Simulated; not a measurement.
**W2CS2 MXene bilayer (AA) in a perpendicular field**

Wanted: the out-of-plane response of the W2CS2 MXene bilayer (AA). A positive field points along +c.

Method: plane-wave DFT, PBE-D3(BJ), built-in PAW, in the first sound run; inputs show where later runs differ.

Report form: the programs' logs are mostly left out.

## Step 1: Starting point

The cell holds 10 atoms: 4 S, 4 W and 2 C. Its edges and angles: a = 3.125 Å, b = 3.125 Å, c = 60.800 Å, α = 90.0°, β = 90.0°, γ = 120.0°. Regions: layer 1: W2CS2 MXene, 5 atoms (2 S, 2 W and 1 C); layer 2: W2CS2 MXene, 5 atoms (2 S, 2 W and 1 C). Vacuum lies along c.

## Step 2: Relaxing the slab

The starting cell is a guess, so the in-plane lattice and the atoms are relaxed first, with the slab cut off from its images along the normal.

The input, input.yaml:

```yaml
crystal:
  lattice:
    - [3.125408, 0.0, 0.0]
    - [-1.562704, 2.7066827252, 0.0]
    - [0.0, 0.0, 60.8001697964]
  atoms:
    - { symbol: S, position: [0.3333333333, 0.6666666667, 0.3774660511] }
    - { symbol: W, position: [0.6666666667, 0.3333333333, 0.4061146507] }
    - { symbol: C, position: [0.0, 0.0, 0.4263975337] }
    - { symbol: W, position: [0.3333333333, 0.6666666667, 0.4466804166] }
    - { symbol: S, position: [0.6666666667, 0.3333333333, 0.4753290162] }
    - { symbol: S, position: [0.3333333333, 0.6666666667, 0.5246709838] }
    - { symbol: W, position: [0.6666666667, 0.3333333333, 0.5533195834] }
    - { symbol: C, position: [0.0, 0.0, 0.5736024663] }
    - { symbol: W, position: [0.3333333333, 0.6666666667, 0.5938853493] }
    - { symbol: S, position: [0.6666666667, 0.3333333333, 0.6225339489] }
  periodic: [true, true, false]
kpoints:
  mp_grid: { grid: [12, 12, 1] }
hamiltonian:
  xc: pbe
  dispersion: d3bj
scf:
  occupations: { method: fermi_dirac, width: 0.05 }
  convergence: { dr2_threshold: 1.0e-09 }
relax:
  f_tol: 0.004
  max_steps: 90
  cell: {}
output:
  write_potential: true
  write_density: true
  volumetric_format: npy
```

The run is started by

```bash
dft run input.yaml --threads 4 --pin off --max-ram 6144MiB --backend cpu --events-out ev --progress --plain --runs-dir out
```

Run time: 68 s. Hardware: 4 threads of Intel Xeon Platinum 8559C (Emerald Rapids), shared host; peak memory 1.5 GiB; 4.4 min of CPU time.

Step by step:

```csv
step,energy less that of the first step (eV),largest force component (eV/Å),volume (Å³)
1,0.0000,1.3221,514.34
2,-0.6268,1.4522,523.03
3,-0.7346,1.1035,553.57
4,-0.9711,0.1683,553.37
5,-1.0067,0.1664,551.00
6,-1.0098,0.0395,552.20
7,-1.0100,0.0320,552.86
8,-1.0101,0.0137,552.81
9,-1.0102,0.0003,552.73
10*,-1.0206,0.0007,552.73
11,-1.0206,0.0004,553.08
12*,-1.0206,0.0004,553.08
```

Relaxation steps marked * repeat the geometry before them on a plane-wave basis chosen anew for their cell, so energy and pressure can jump there.

Forces are held to the 12 operations that the run works with; a distortion that breaks them can't arise in this run.

```csv
cell as run,before,after,change
a (Å),3.125,3.241,+3.7 %
b (Å),3.125,3.241,+3.7 %
```

The atoms that moved most (Å, along periodic axes as changes of fractional coordinates times the final cell, across vacuum about the mean position):

```csv
atom,dx,dy,dz,length
S1,0.000,0.000,0.651,0.651
S10,0.000,0.000,-0.651,0.651
W9,0.000,0.000,-0.531,0.531
W2,0.000,0.000,0.531,0.531
C3,0.000,0.000,0.366,0.366
C8,0.000,0.000,-0.366,0.366
W4,0.000,0.000,0.201,0.201
W7,0.000,0.000,-0.201,0.201
```

This step gave:

| Property | Result |
| --- | --- |
| energy at zero smearing | -45656.1328 eV |

The lattice constant a goes from 3.125 to 3.241 Å.

## Step 3: Atoms held, field 0, start network

A sawtooth potential applies the field, turning back in the middle of the vacuum. With the dipole correction the typed value is the field outside the slab. The induced dipole is small, so the SCF threshold is tight.

The cell differs from the one that the last finished run ended in (c 60.800 → 31.598 Å).

The input, input.yaml:

```yaml
crystal:
  lattice:
    - [3.2409837128, 0.0, 0.0]
    - [-1.6204918564, 2.8067742285, 0.0]
    - [0.0, 0.0, 31.5976375603]
  atoms:
    - { symbol: S, position: [0.3333333333, 0.6666666667, 0.2848314208] }
    - { symbol: W, position: [0.6666666667, 0.3333333333, 0.3361488952] }
    - { symbol: C, position: [0.0, 0.0, 0.3699570946] }
    - { symbol: W, position: [0.3333333333, 0.6666666667, 0.4037681285] }
    - { symbol: S, position: [0.6666666667, 0.3333333333, 0.4549628617] }
    - { symbol: S, position: [0.3333333333, 0.6666666667, 0.5450371383] }
    - { symbol: W, position: [0.6666666667, 0.3333333333, 0.5962318715] }
    - { symbol: C, position: [0.0, 0.0, 0.6300429054] }
    - { symbol: W, position: [0.3333333333, 0.6666666667, 0.6638511048] }
    - { symbol: S, position: [0.6666666667, 0.3333333333, 0.7151685792] }
kpoints:
  mp_grid: { grid: [18, 18, 1] }
  band_path:
    path: [[0, 0, 0], [0.5, 0, 0], [0.33333333, 0.33333333, 0], [0, 0, 0]]
    npoints: 16
hamiltonian:
  xc: pbe
  dispersion: d3bj
scf:
  occupations: { method: fermi_dirac, width: 0.05 }
  convergence: { dr2_threshold: 1.0e-10 }
efield:
  axis: 3
  dipole_correction: true
  ramp_position: 0.97
  ramp_width: 0.06
  amplitude: 0
output:
  dos: { projected: true, e_range: [-6, 5] }
  bader: true
  write_potential: true
  write_density: true
  volumetric_format: npy
  elf: true
```

It took 41 s on 4 threads; peak memory 1.1 GiB.

This step gave:

```yaml
energy_at_zero_smearing: -45656.1330 eV
work_function_upper_face: 5.036 eV
dipole_along_the_normal: -2.03e-9 e·Å
```

Running mean over a fixed 2.8 Å (it still follows the layers) of the planar mean; the ramp of the sawtooth is left out. Electron's electrostatic potential energy less the Fermi level against z:

```csv
z (Å),electron's electrostatic potential energy less the Fermi level (eV)
3.5,5.04
4.0,5.04
4.5,5.04
5.0,5.03
5.5,5.03
6.0,5.00
6.5,4.87
7.0,4.22
7.5,2.32
8.0,-0.0130
8.5,-2.17
9.0,-5.28
9.5,-9.10
10.0,-11.4
10.5,-12.4
11.0,-13.5
11.5,-15.1
12.0,-14.9
12.5,-13.1
13.0,-12.2
13.5,-11.1
14.0,-8.26
14.5,-4.48
15.0,-2.06
15.5,-1.21
16.0,-1.16
16.5,-1.79
17.0,-3.86
17.5,-7.52
18.0,-10.7
18.5,-12.0
19.0,-12.9
19.5,-14.5
20.0,-15.3
20.5,-13.8
21.0,-12.5
21.5,-11.7
22.0,-9.71
22.5,-6.03
23.0,-2.65
23.5,-0.450
24.0,1.87
24.5,3.93
25.0,4.81
25.5,4.99
26.0,5.03
26.5,5.03
27.0,5.04
27.5,5.04
28.0,5.04
```

The density of states has structure finer than the step of the table below, so its rows give means over 0.2 eV, whole bins alone (the curve runs from -6 to 1.77 eV). Peaks (eV: height): -5.64: 13.6, -3.46: 13.3, -2.88: 12.6, 0.78: 12.8, 1.20: 13.8, 1.39: 28.3, 1.66: 33.8.

Density of states against energy, zero at the Fermi level; means over each step:

energy (eV), density of states (states/eV a cell) and a bar from the least value:
```
     -5.8        8.8 ##############
     -5.6        7.9 #############
     -5.4        7.8 #############
     -5.2        5.7 ########
     -5.0        4.7 ######
     -4.8        5.5 ########
     -4.6        5.9 ########
     -4.4        5.3 #######
     -4.2        5.5 #######
     -4.0        6.9 ###########
     -3.8        7.9 #############
     -3.6        9.3 ################
     -3.4       11.2 ####################
     -3.2        8.6 ##############
     -3.0        8.5 ##############
     -2.8        6.6 ##########
     -2.6        3.2 ##
     -2.4        2.6 #
     -2.2        5.8 ########
     -2.0        5.6 ########
     -1.8        3.2 ###
     -1.6        2.2 
     -1.4        2.1 
     -1.2        2.5 #
     -1.0        2.6 #
     -0.8        3.8 ####
     -0.6        4.6 #####
     -0.4        2.7 #
     -0.2        3.0 ##
      0.0        3.6 ###
      0.2        3.8 ####
      0.4        3.2 ##
      0.6        4.1 ####
      0.8        9.5 ################
      1.0        2.2 
      1.2        7.9 #############
      1.4       12.3 ######################
      1.6       15.9 ##############################
```

Projected DOS per atom over height of the atomic layer and energy from the Fermi level. Layers: S W C W S S W C W S from below.

Ten even steps from '_' (0.08 states/eV) to '@' (2.41 states/eV), each cell a mean:
```
::@@__@@::::@@__@@::
..##..##....##..##..
__==__--____--__==__
__--__--____--__--__
__::__::____::__::__
__::__::____::__::__
__..__..____..__..__
....__........__....
__..__..____..__..__
____________________
....__..::::..__....
::..____::::____..::
..____........____..
++::__::++++::__::++
**--__--++++--__--**
++--__--====--__--++
--::__::----::__::--
::..__..::::..__..::
::::__..::::..__::::
::::__..::::..__::::
--::::--::::--::::--
--------------------
```
Columns: height of the atomic layer (Å) from 9 to 22.6 (not evenly spaced); rows upwards: energy from the Fermi level (eV) from -5.96 to 1.78.

Electronic bands along the path, in eV, zero at the Fermi level:

```csv
point,band 41,band 42,band 43,band 44,band 45,band 46,band 47,band 48
Γ,-1.14,-0.90,-0.70,-0.70,-0.63,-0.63,0.72,0.72
halfway,-2.50,-2.45,-0.63,-0.58,0.02,0.28,1.11,1.15
M,-2.26,-2.15,0.35,0.36,0.82,0.85,1.42,1.44
halfway,-1.84,-1.81,0.10,0.11,0.29,0.32,1.41,1.41
K,-0.74,-0.74,-0.73,-0.73,-0.61,-0.39,1.65,1.65
halfway,-1.74,-1.58,-1.55,-1.41,0.69,0.82,1.20,1.45
Γ,-1.14,-0.90,-0.70,-0.70,-0.63,-0.63,0.72,0.72
```

Valence density in the ca plane at fractional y = 0.333, with atoms of W and S within 0.2 Å of it. It is the smooth field of the valence electrons, not physical close to the nuclei.

Values in e/Å³, 5 rows by 16 columns, each cell a mean:
```
0.0 0.0 0.0 0.0 0.0 0.0 0.1 0.3 2.0 1.6 0.3 0.4 0.9 0.4 0.1 0.2
0.0 0.0 0.0 0.0 0.0 0.0 0.0 0.2 3.8 3.2 0.2 0.5 0.7 0.7 0.1 0.1
0.0 0.0 0.0 0.0 0.0 0.0 0.1 0.3 2.1 1.7 0.3 0.4 0.9 0.5 0.1 0.2
0.0 0.0 0.0 0.0 0.0 0.0 0.2 0.5 0.3 0.5 0.6 0.5 0.3 0.1 0.1 0.4
0.0 0.0 0.0 0.0 0.0 0.0 0.2 0.5 0.3 0.5 0.6 0.5 0.3 0.1 0.1 0.5
```
Columns run along c (16.0 Å, from fractional 0.06 to 0.56 of the cell), rows up along a (3.2 Å). Atoms in or near the plane, at fractional coordinates: W at (0.34, 0.67), S at (0.45, 0.67).

Electrostatic potential energy in the ca plane at fractional y = 0.333, with atoms of W and S within 0.2 Å of it. With pseudopotentials it is smooth inside the atoms' cores, unlike the true potential.

Values in eV, 5 rows by 16 columns, each cell a mean:
```
 10  10  10  10  10  10   9   4 -24 -19   2   1 -18  -1   9   6
 10  10  10  10  10  10   9   2 -36 -32   3   0 -29 -12   9   6
 10  10  10  10  10  10   9   4 -25 -20   2   1 -20  -2   9   6
 10  10  10  10  10  10   6   1   1   1  -5  -5   5   8   8   1
 10  10  10  10  10  10   6   1   2   1  -5  -5   5   8   8   1
```
Columns run along c (16.0 Å, from fractional 0.06 to 0.56 of the cell; values clipped at the 3rd and 97th percentile), rows up along a (3.2 Å). Atoms in or near the plane, at fractional coordinates: W at (0.34, 0.67), S at (0.45, 0.67).

ELF in the ca plane at fractional y = 0.333, with atoms of W and S within 0.2 Å of it. It is the smooth field of the valence electrons, not physical close to the nuclei.

Values, 5 rows by 16 columns, each cell a mean:
```
0.00 0.00 0.00 0.00 0.00 0.03 0.21 0.38 0.45 0.40 0.28 0.41 0.75 0.74 0.12 0.38
0.00 0.00 0.00 0.00 0.00 0.00 0.04 0.16 0.47 0.48 0.21 0.49 0.30 0.85 0.11 0.13
0.00 0.00 0.00 0.00 0.00 0.03 0.21 0.38 0.47 0.41 0.27 0.41 0.74 0.75 0.13 0.38
0.00 0.00 0.00 0.00 0.01 0.17 0.63 0.70 0.30 0.42 0.33 0.24 0.43 0.22 0.36 0.73
0.00 0.00 0.00 0.00 0.01 0.17 0.65 0.72 0.30 0.44 0.34 0.23 0.41 0.20 0.37 0.74
```
Columns run along c (16.0 Å, from fractional 0.06 to 0.56 of the cell), rows up along a (3.2 Å). Atoms in or near the plane, at fractional coordinates: W at (0.34, 0.67), S at (0.45, 0.67).

The work function of the upper face is 5.04 eV.

## Step 4: Atoms held, field 0.1 V/Å

Changes to input.yaml since step 3:

```diff
@@ -30,8 +30,6 @@
   dipole_correction: true
-  ramp_position: 0.97
-  ramp_width: 0.06
-  amplitude: 0
+  ramp_position: 0.9604
+  ramp_width: 0.0791
+  amplitude: 0.1
 output:
-  dos: { projected: true, e_range: [-6, 5] }
-  bader: true
   write_potential: true
@@ -39,2 +37 @@
   volumetric_format: npy
-  elf: true
```

Elapsed: 16 s, on 4 threads; peak memory 0.98 GiB.

The dipole is 0.0781 e·Å.

## Step 5: Single point, field -0.1 V/Å

Changes to input.yaml since step 4:

```diff
@@ -32,3 +32,3 @@
   ramp_width: 0.0791
-  amplitude: 0.1
+  amplitude: -0.1
 output:
```

The job ended after 16 s (4 threads; peak memory 1 GiB; 63 s of CPU time).

The dipole is -0.0781 e·Å.

## Step 6: Atoms held, field 0.5 V/Å

Changes to input.yaml since step 5:

```diff
@@ -30,5 +30,5 @@
   dipole_correction: true
-  ramp_position: 0.9604
-  ramp_width: 0.0791
-  amplitude: -0.1
+  ramp_position: 0.9087
+  ramp_width: 0.1825
+  amplitude: 0.5
 output:
```

The job ended after 16 s (4 threads; peak memory 1 GiB; 64 s of CPU time).

The dipole is 0.391 e·Å.

## Step 7: Atoms held, field -0.3 V/Å

Changes to input.yaml since step 6:

```diff
@@ -30,6 +30,8 @@
   dipole_correction: true
-  ramp_position: 0.9087
-  ramp_width: 0.1825
-  amplitude: 0.5
+  ramp_position: 0.9582
+  ramp_width: 0.0837
+  amplitude: -0.3
 output:
+  dos: { projected: true, e_range: [-6, 5] }
+  bader: true
   write_potential: true
@@ -37 +39,2 @@
   volumetric_format: npy
+  elf: true
```

Wall time 41 s (4 threads); peak memory 1.1 GiB.

The dipole is -0.234 e·Å.

## Step 8: Response, atoms held

This step: plane-wave DFT, PBE-D3(BJ), built-in PAW; response to a field along the normal, atoms held.

The dipoles give the slope, and the difference of two potentials shows where the field is screened.

This step gave:

| Quantity | Value |
| --- | --- |
| equivalent conductor thickness p/(ε₀AE) | 15.53 Å |
| distance between the outer atoms | 13.60 Å |

The dipole of the cell by applied field:

```csv
applied field (V/Å),dipole of the cell (e·Å)
-0.300,-0.234
-0.100,-0.0781
0.000,0
0.100,0.0781
0.500,0.391
```

Local field over the applied field, running mean. From the potentials at -0.1 and 0.1 V/Å; running mean over 2.5 Å. Table of local field over applied field by z:

```csv
z (Å),local field over applied field
5,0.997
6,0.974
7,0.829
8,0.498
9,0.171
10,0.0401
11,0.0212
12,0.00127
13,-0.00310
14,3.3e-4
15,0.00344
16,0.00519
17,0.00213
18,-6.4e-4
19,-0.00202
20,0.0103
21,0.0236
22,0.0706
23,0.284
24,0.642
25,0.913
26,0.989
27,0.999
```

The induced electron density oscillates, so the rows of the table below give means over windows of 1 Å about each position, cut where the curve ends. Its maxima inside the range that stand out by 2 % of the span (Å: e/Å³ per V/Å): 8.0: 0.00368, 10.7: 0.00102, 11.6: 3.0e-4, 19.3: 1.9e-4, 20.5: 1.8e-4, 21.7: 8.8e-4. Its minima: 9.9: -8.8e-4, 11.1: -1.8e-4, 12.3: -1.9e-4, 20.0: -3.0e-4, 20.9: -0.00102, 23.6: -0.00368.

Electrons, planar mean, per unit field. The induced electron density by z; means over each step:

z (Å), induced electron density (e/Å³ per V/Å) and a bar from the least value:
```
        5    0.00001 ##############
        6    0.00014 ##############
        7    0.00107 ###################
        8    0.00312 ##############################
        9    0.00117 ####################
       10   -0.00035 ############
       11    0.00031 ###############
       12    0.00004 ##############
       13    0.00000 #############
       14   -0.00001 #############
       15   -0.00003 #############
       16    0.00001 #############
       17    0.00004 ##############
       18   -0.00001 #############
       19    0.00005 ##############
       20   -0.00012 #############
       21   -0.00024 ############
       22   -0.00005 #############
       23   -0.00208 ##
       24   -0.00254 
       25   -0.00050 ###########
       26   -0.00006 #############
       27   -0.00001 #############
```

By hand: between -0.1 and 0.1 V/Å the dipole changes by 0.1562 e·Å, a slope of 0.7809 e·Å²/V. A perfect conductor of thickness t has p = ε₀AEt, so t = 180.95 × 0.7809 / 9.097 = 15.53 Å (e/ε₀ = 180.95 V·Å, A in Å²).

The induced dipole is that of a conductor 15.53 Å thick.

## Step 9: Relaxing in the field, field 0.1 V/Å

This step: plane-wave DFT, PBE-D3(BJ), built-in PAW.

Now the atoms may follow the field. A weak field makes forces of meV/Å to tens of meV/Å, so the force tolerance is set well below the usual one.

Changes to input.yaml since step 7:

```diff
@@ -17,6 +17,3 @@
 kpoints:
-  mp_grid: { grid: [18, 18, 1] }
-  band_path:
-    path: [[0, 0, 0], [0.5, 0, 0], [0.33333333, 0.33333333, 0], [0, 0, 0]]
-    npoints: 16
+  mp_grid: { grid: [12, 12, 1] }
 hamiltonian:
@@ -30,8 +27,9 @@
   dipole_correction: true
-  ramp_position: 0.9582
-  ramp_width: 0.0837
-  amplitude: -0.3
+  ramp_position: 0.9604
+  ramp_width: 0.0791
+  amplitude: 0.1
+relax:
+  f_tol: 0.001
+  max_steps: 60
 output:
-  dos: { projected: true, e_range: [-6, 5] }
-  bader: true
   write_potential: true
@@ -39,2 +37 @@
   volumetric_format: npy
-  elf: true
```

Wall time 15 s (4 threads); peak memory 0.83 GiB; 59 s of CPU time.

Hardly anything moved in the relaxation; the energy changed by under 0.2 meV an atom.

Numbers from this step:

| Item | Value |
| --- | --- |
| energy at zero smearing | -45656.1399 eV |
| dipole along the normal | 0.07822 e·Å |

The relaxation took 5 steps and lowered the energy by 6.6e-6 eV; the largest force on the free atoms ends at 4.9e-4 eV/Å.

The dipole is 0.0782 e·Å.

## Step 10: Relaxing in the field, field -0.1 V/Å

The opposite sign, again from the field-free geometry; the difference of the two cancels what relaxes without a field.

Changes to input.yaml since step 9:

```diff
@@ -29,3 +29,3 @@
   ramp_width: 0.0791
-  amplitude: 0.1
+  amplitude: -0.1
 relax:
```

Run time: 15 s. Hardware: 4 threads; peak memory 0.82 GiB.

Hardly anything moved in the relaxation; the energy changed by under 0.2 meV an atom.

This step gave:

```
dipole along the normal : -0.07822 e·Å
```

The relaxation took 5 steps and lowered the energy by 6.6e-6 eV; the largest force on the free atoms ends at 4.9e-4 eV/Å.

The dipole is -0.0782 e·Å.

## Step 11: Response, atoms relaxed

This step: plane-wave DFT, PBE-D3(BJ), built-in PAW; response to a field along the normal, atoms relaxed.

The same analysis on the two relaxed runs holds the ionic part too; their mesh is coarser, so small differences from the held value can come from that.

This step gave:

```yaml
equivalent_conductor_thickness_p_eps_0ae: 15.56 Å
```

The dipole of the cell by applied field:

```csv
applied field (V/Å),dipole of the cell (e·Å)
-0.1000,-0.0782
0.1000,0.0782
```

Local field over the applied field, running mean. From the potentials at -0.1 and 0.1 V/Å; running mean over 2.5 Å. Local field over applied field against z:

z (Å), local field over applied field and a bar from the least value:
```
        5      0.997 ##############################
        6      0.974 #############################
        7      0.828 #########################
        8      0.506 ###############
        9      0.199 ######
       10     -0.018 
       11     -0.005 
       12      0.016 #
       13      0.005 #
       14      0.003 #
       15      0.006 #
       16      0.001 #
       17      0.001 #
       18     -0.001 #
       19      0.042 ##
       20     -0.013 
       21      0.006 #
       22      0.043 ##
       23      0.319 ##########
       24      0.645 ####################
       25      0.913 ###########################
       26      0.989 ##############################
       27      0.999 ##############################
```

The induced electron density oscillates, so the rows of the table below give means over windows of 1 Å about each position, cut where the curve ends. Its maxima inside the range that stand out by 2 % of the span (Å: e/Å³ per V/Å): 8.0: 0.00369, 11.1: 0.00824, 13.6: 5.6e-4, 16.5: 6.5e-4, 19.3: 7.2e-4, 21.5: 0.00798. Its minima: 10.1: -0.00798, 12.3: -7.2e-4, 15.1: -6.5e-4, 18.0: -5.6e-4, 20.5: -0.00824, 23.6: -0.00369.

Electrons, planar mean, per unit field. Induced electron density against z; means over each step:

```csv
z (Å),induced electron density (e/Å³ per V/Å)
5,1.5e-5
6,1.4e-4
7,0.00107
8,0.00313
9,6.9e-4
10,-0.00466
11,0.00489
12,6.0e-4
13,-4.6e-5
14,1.9e-4
15,-4.3e-4
16,1.9e-4
17,2.9e-4
18,-3.1e-4
19,3.7e-4
20,-0.00354
21,-2.8e-4
22,0.00276
23,-0.00197
24,-0.00254
25,-5.0e-4
26,-6.0e-5
27,-6.6e-6
```

The induced dipole is that of a conductor 15.56 Å thick.

(Continued in part 2 of 2.)

[Logs are printed without paths, hosts, clocks, repeated set-up lines and the standing remarks that a program may print on its own settings, such as how far it seeks lower states.]

[Hosts, paths, dates, database ids (printed as entryN), source tags and the programs' standing remarks are cut or masked in the printed files.]

[Maps of the electrostatic potential energy from the program leave out the sawtooth potential of an applied field or a dipole correction, so their vacuum need not be flat; planar profiles and work functions include it.]

[The density of states shown here was stored with 400 of the rows of the run's finer table, so its peaks can read low, often by over a quarter, or be missed, and its means over a window can be off by a tenth or more.]
